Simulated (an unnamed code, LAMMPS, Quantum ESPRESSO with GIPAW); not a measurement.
# Si5La4Al2CaO20: from melt to NMR spectrum, part 3 of 3

LAMMPS, the unnamed code and Quantum ESPRESSO with GIPAW; PBE.

So far. Step 1 (Making the glass): After the quench: divalent ions replaced, three for two, by La3. Step 3 (Field gradients): The largest coupling is 140.0 MHz, on La7 (La[7]).

## (6) NMR parameters atom by atom

A spectrum shows classes of sites and no single atoms, so each atom is labelled by its neighbours.

Reference lines, from the same functional and files: 29Si: δ = (307.4 − σ) / 1.249, zero at TMS, fitted to 10 measured sites in Al2Si2O5(OH)4, Al2SiO5, BaSiO3, Li2Si2O5, LiAlSi2O6, Mg3Si4O10(OH)2, SiO2, SrLi2SiO4 and Zn4Si2O7(OH)2·H2O, with a scatter of 1.5 ppm (standard error over the points kept); 27Al: δ = (560.1 − σ) / 0.902, zero at aqueous Al3+, fitted to 7 measured sites in Al2O3, Al2PO4(OH)3, Al2SiO5, AlOOH, AlPO4 and Na2Al2B2O7, with a scatter of 4.1 ppm (standard error over the points kept). Those crystals were relaxed in atoms and cell by the unnamed code on the PAW set used for this model (soft_2). The σ that goes into the lines is σ_iso plus the shape term of a spherical sample, 5.9 ppm here. No line is used for 43Ca: fewer than four measured compounds were at hand. The silicon line rests on four-coordinate oxides alone. Of the shifts, some of 27Al (fitted from 12.6 to 70.3 ppm) lie beyond the fitted range, where the error can exceed the scatter.

The shape term of the log (5.92 ppm) is taken off the shieldings. Neighbours count within bond cut-offs, each next neighbour once, also across a shared edge; Qn counts bridges to any network cation, and angles are those at anions between two network cations; modifiers count anions within a fixed reach (Li 2.6, Na and Ca 3.0, Sr 3.2, Ba 3.4, K 3.45 Å to O), and bonds to H stay out of an anion's mean; (×n) marks like atoms. Qn is a tetrahedron with n bridging anions; a number in brackets is a coordination number. C_Q is for 27Al, 17O, 43Ca and 139La.

```
atom       surroundings          further  mean bond (Å)  bridge angle (°)  σ_iso (ppm)  span (ppm)  δ_iso (ppm)  C_Q (MHz)   η_Q
 Si1                 Q2  next 1 Al, 1 Si          1.649               130        402.9        23.0        -81.2          -     -
 Si2                 Q3  next 1 Al, 2 Si          1.642               143        416.5        93.9        -92.1          -     -
 Si3                 Q3  next 1 Al, 2 Si          1.642               139        420.1        83.3        -95.0          -     -
 Si4                 Q2        next 2 Si          1.651               149        418.3        97.6        -93.5          -     -
 Si5                 Q2  next 1 Al, 1 Si          1.652               135        411.9        50.9        -88.4          -     -
 La6              La[5]                -          2.456                 -         3929        1042            -       67.2  0.75
 La7              La[7]                -          2.612                 -         3736        1481            -      140.0  0.90
 La8              La[6]                -          2.530                 -         3737         844            -     -116.6  0.73
 La9              La[8]                -          2.676                 -         3924         884            -      100.7  0.68
Al10              Al[4]  next 1 Al, 2 Si          1.774               126        491.2        48.3         69.9      -6.17  0.33
Al11              Al[4]  next 1 Al, 2 Si          1.765               125        488.4        41.2         73.0      -6.59  0.34
Ca12              Ca[5]                -          2.373                 -         1090          42            -       3.44  0.78
 O13  non-bridging Si-O        near 3 La          1.642                 -        -29.7           -            -      -2.68  0.77
 O14  non-bridging Si-O  near 1 Ca, 1 La          1.628                 -          8.8           -            -      -3.93  0.58
 O15   bridging Al-O-Si                -          1.704               121        182.0           -            -      -4.09  0.50
 O16  non-bridging Si-O        near 3 La          1.648                 -        -18.3           -            -      -3.34  0.94
 O17   bridging Si-O-Si        near 1 La          1.666               158        170.7           -            -      -6.18  0.29
 O18  non-bridging Si-O  near 1 Ca, 2 La          1.631                 -         72.1           -            -      -3.38  0.70
 O19   bridging Al-O-Si                -          1.695               137        192.1           -            -      -4.45  0.37
 O20  non-bridging Si-O        near 2 La          1.647                 -        -39.4           -            -      -3.08  0.59
 O21   bridging Al-O-Al        near 1 La          1.792               121         43.9           -            -       2.69  0.64
 O22  non-bridging Si-O  near 1 Ca, 1 La          1.636                 -        -31.9           -            -      -2.75  0.40
 O23   bridging Si-O-Si        near 1 La          1.639               151        174.2           -            -      -5.52  0.31
 O24   bridging Si-O-Si        near 1 La          1.689               132        162.1           -            -      -5.68  0.41
 O25   bridging Si-O-Si        near 1 La          1.700               139        157.6           -            -      -5.56  0.66
 O26             free O        near 3 La          2.343                 -       -460.4           -            -       1.45  0.27
 O27   bridging Al-O-Si                -          1.676               133        185.2           -            -      -3.67  0.28
 O28  non-bridging Si-O        near 2 La          1.655                 -        -51.2           -            -      -2.55  0.31
 O29   bridging Al-O-Si        near 1 La          1.702               120        164.1           -            -      -2.94  0.82
 O30  non-bridging Al-O  near 1 Ca, 1 La          1.742                 -       -113.1           -            -      -2.05  0.58
 O31  non-bridging Al-O  near 1 Ca, 1 La          1.748                 -       -113.9           -            -      -1.68  0.51
 O32  non-bridging Si-O        near 1 La          1.600                 -          7.9           -            -      -2.85  0.31
```

Gathered by surroundings (P_Q = |C_Q| (1 + η²/3)^½):

```csv
nucleus,surroundings,atoms,scale,mean (ppm),range (ppm),mean P_Q (MHz)
29Si,Q2,3,δ_iso,-87.7,-93.5 to -81.2,-
29Si,Q3,2,δ_iso,-93.5,-95.0 to -92.1,-
27Al,Al[4],2,δ_iso,71.4,69.9 to 73.0,6.50
17O,free O,1,σ_iso,-460.4,-,1.47
17O,non-bridging Al-O,2,σ_iso,-113.5,-113.9 to -113.1,1.96
17O,non-bridging Si-O,8,σ_iso,-10.2,-51.2 to 72.1,3.26
17O,bridging Al-O-Al,1,σ_iso,43.9,-,2.86
17O,bridging Si-O-Si,4,σ_iso,166.1,157.6 to 174.2,5.92
17O,bridging Al-O-Si,4,σ_iso,180.8,164.1 to 192.1,3.94
43Ca,Ca[5],1,σ_iso,1090,-,3.77
139La,La[7],1,σ_iso,3736,-,157.64
139La,La[6],1,σ_iso,3737,-,126.47
139La,La[8],1,σ_iso,3924,-,108.20
139La,La[5],1,σ_iso,3929,-,73.32
```

Simulated spectrum: 29Si MAS at 12.5 kHz, 11.7 T (99.0 MHz), lines broadened by 2 ppm; rigid lattice, with dipolar and J couplings left out.

```json
{"δ (ppm)": "-72.7", "intensity": "0.00"}
{"δ (ppm)": "-73.6", "intensity": "0.00"}
{"δ (ppm)": "-74.4", "intensity": "0.00"}
{"δ (ppm)": "-75.3", "intensity": "0.00"}
{"δ (ppm)": "-76.2", "intensity": "0.01"}
{"δ (ppm)": "-77.1", "intensity": "0.01"}
{"δ (ppm)": "-78.0", "intensity": "0.01"}
{"δ (ppm)": "-78.9", "intensity": "0.03"}
{"δ (ppm)": "-79.7", "intensity": "0.16"}
{"δ (ppm)": "-80.6", "intensity": "0.51"}
{"δ (ppm)": "-81.2", "intensity": "0.66"}
{"δ (ppm)": "-81.5", "intensity": "0.62"}
{"δ (ppm)": "-82.4", "intensity": "0.27"}
{"δ (ppm)": "-83.3", "intensity": "0.06"}
{"δ (ppm)": "-84.2", "intensity": "0.03"}
{"δ (ppm)": "-85.0", "intensity": "0.03"}
{"δ (ppm)": "-85.9", "intensity": "0.04"}
{"δ (ppm)": "-86.8", "intensity": "0.15"}
{"δ (ppm)": "-87.7", "intensity": "0.48"}
{"δ (ppm)": "-88.4", "intensity": "0.68"}
{"δ (ppm)": "-88.6", "intensity": "0.66"}
{"δ (ppm)": "-89.5", "intensity": "0.34"}
{"δ (ppm)": "-90.3", "intensity": "0.18"}
{"δ (ppm)": "-91.2", "intensity": "0.43"}
{"δ (ppm)": "-92.1", "intensity": "0.85"}
{"δ (ppm)": "-93.0", "intensity": "0.98"}
{"δ (ppm)": "-93.4", "intensity": "1.00"}
{"δ (ppm)": "-93.9", "intensity": "0.98"}
{"δ (ppm)": "-94.8", "intensity": "0.89"}
{"δ (ppm)": "-95.6", "intensity": "0.53"}
{"δ (ppm)": "-96.5", "intensity": "0.16"}
{"δ (ppm)": "-97.4", "intensity": "0.05"}
{"δ (ppm)": "-98.3", "intensity": "0.02"}
{"δ (ppm)": "-99.2", "intensity": "0.02"}
{"δ (ppm)": "-100.1", "intensity": "0.01"}
{"δ (ppm)": "-100.9", "intensity": "0.01"}
{"δ (ppm)": "-101.8", "intensity": "0.01"}
{"δ (ppm)": "-102.7", "intensity": "0.00"}
{"δ (ppm)": "-103.5", "intensity": "0.00"}
```

Well-separated maxima, weaker and overlapping ones left out (ppm: height): -81.2: 0.66, -88.4: 0.68, -93.4: 1.00.

Simulated spectrum: 27Al fast MAS, 9.4 T (104.4 MHz), central transition to second order, lines broadened by 4 ppm; rigid lattice, with dipolar and J couplings and satellite transitions left out.

δ (ppm), intensity and a bar:
```
     87.5       0.00 
     84.8       0.00 
     82.1       0.00 
     79.4       0.00 
     76.8       0.01 
     74.1       0.02 
     71.4       0.05 #
     68.7       0.21 ######
     66.0       0.46 ##############
     63.3       0.64 ###################
     60.6       0.78 #######################
     57.9       0.97 #############################
     57.1       1.00 ##############################
     55.3       0.94 ############################
     52.6       0.79 ########################
     49.9       0.72 ######################
     47.2       0.71 #####################
     44.5       0.74 ######################
     41.8       0.85 ##########################
     40.0       0.93 ############################
     39.1       0.91 ###########################
     36.4       0.66 ####################
     33.8       0.48 ###############
     31.1       0.35 ##########
     28.4       0.20 ######
     25.7       0.13 ####
     23.0       0.11 ###
     20.3       0.10 ###
     17.6       0.08 ##
     14.9       0.05 ##
     12.3       0.03 #
      9.6       0.01 
      6.9       0.00 
      4.2       0.00 
      1.5       0.00 
     -1.2       0.00 
     -3.9       0.00 
     -6.3       0.00
```

Well-separated maxima, weaker and overlapping ones left out (ppm: height): 57.1: 1.00, 40.0: 0.93.

## (7) Results

```
non-bridging anions per network cation : 1.43
29Si in Q2                             : 3 atoms, mean δ_iso -87.7 ppm
29Si in Q3                             : 2 atoms, mean δ_iso -93.5 ppm
27Al, Al with 4 neighbours             : 2 atoms, mean δ_iso 71.4 ppm, mean P_Q 6.50 MHz
17O, free O                            : 1 atom, mean σ_iso -460.4 ppm, mean P_Q 1.47 MHz
17O, non-bridging Al-O                 : 2 atoms, mean σ_iso -113.5 ppm, mean P_Q 1.96 MHz
17O, non-bridging Si-O                 : 8 atoms, mean σ_iso -10.2 ppm, mean P_Q 3.26 MHz
17O, bridging Al-O-Al                  : 1 atom, mean σ_iso 43.9 ppm, mean P_Q 2.86 MHz
17O, bridging Si-O-Si                  : 4 atoms, mean σ_iso 166.1 ppm, mean P_Q 5.92 MHz
17O, bridging Al-O-Si                  : 4 atoms, mean σ_iso 180.8 ppm, mean P_Q 3.94 MHz
43Ca, Ca with 5 neighbours             : 1 atom, mean σ_iso 1090 ppm, mean P_Q 3.77 MHz
139La, La with 7 neighbours            : 1 atom, mean σ_iso 3736 ppm, mean P_Q 157.64 MHz
139La, La with 6 neighbours            : 1 atom, mean σ_iso 3737 ppm, mean P_Q 126.47 MHz
139La, La with 8 neighbours            : 1 atom, mean σ_iso 3924 ppm, mean P_Q 108.20 MHz
139La, La with 5 neighbours            : 1 atom, mean σ_iso 3929 ppm, mean P_Q 73.32 MHz
```

In words: The 32 atoms fall into 14 classes of surroundings; 29Si covers δ_iso -95.0 to -81.2 ppm over Q2 and Q3. The mean 29Si shift falls with the number of bridging anions, by 6 ppm per bridge from Q2 to Q3, the order on which Qn assignments rest, though the sites also differ in their next neighbours, which move the shift too. Non-bridging oxygens have smaller couplings than bridging ones (mean P_Q 3.0 against 4.7 MHz), as their bonds to the modifiers are more ionic. Al-O-Si bridges have a mean P_Q of 3.9 MHz and Si-O-Si bridges 5.9 MHz, the drop that parts them in ¹⁷O MQMAS. The cell grew by 3.6 % in volume. The shares of structural units belong to this one small cell, cooled at 20 K/ps, and are not those of a real glass; strain and the lack of motion tend to raise C_Q of tetrahedral and modifier sites. The swapped cations sit on sites inherited from the quenched model, so the network has not adjusted to them beyond a local relaxation. Non-bridging oxygen on aluminium is rare in real glasses unless modifiers are in large excess, and a fast quench makes more of it. The cell's shape was held, which leaves principal stresses that differ by up to 4.8 GPa. In tests on four oxide crystals this set-up gave field gradients 4 to 9 % above those of a second PAW code at oxygen, and 6 % below at Al in corundum. Spin-orbit coupling is missing, which matters for the heavy atoms and their light neighbours. Semilocal functionals place the empty d states (for La the 4f) of Ca and La too low, which deshields neighbouring O and F too much. The response used a single k-point, (¼, ¼, ¼). In tests on three oxide cells of about 25 atoms that left errors of 1 to 3.5 ppm on Si and Al, under 1 ppm on B, Li and H and 5 to 12 ppm on O (r.m.s., against a shifted 2×2×2 mesh); other nuclei were not tested. Spans missed by up to 10 ppm on Si and Al and by tens of ppm on O, so none are given for anions.

Measured cost of this study's runs, whether or not they are used above, on shared hosts:

| program | run | level | formula | atoms | k-mesh | cutoff | hardware | wall time |
| --- | --- | --- | --- | --- | --- | --- | --- | --- |
| unnamed code | cell relaxation | PBE | CaLa4Al2Si5O20 | 32 | 1×1×1 | 420 eV | 4 threads of Arm Neoverse V1 | 44 s |
| unnamed code | SCF and fields at the nuclei | PBE | CaLa4Al2Si5O20 | 32 | 2×2×2 | 420 eV | 2 threads of Intel Xeon at 2.30GHz | 18 s |

Each time is that of one step. Some steps read the files of earlier runs, which need not all be listed here.

[Banner, clock, file and message-heading lines were taken out of the pw.x and gipaw.x logs.]

[Logs are printed without paths, hosts, clocks, repeated set-up lines and the standing remarks that a program may print on its own settings, such as how far it seeks lower states.]

[Hosts, paths, dates, database ids (printed as entryN), source tags and the programs' standing remarks are cut or masked in the printed files.]

[Where a shifted k mesh is named, it is that of the shielding runs; field gradients and relaxations by the unnamed code can have run on the unshifted mesh.]

[This study's Quantum ESPRESSO runs used a patched development version (8.0dev).]
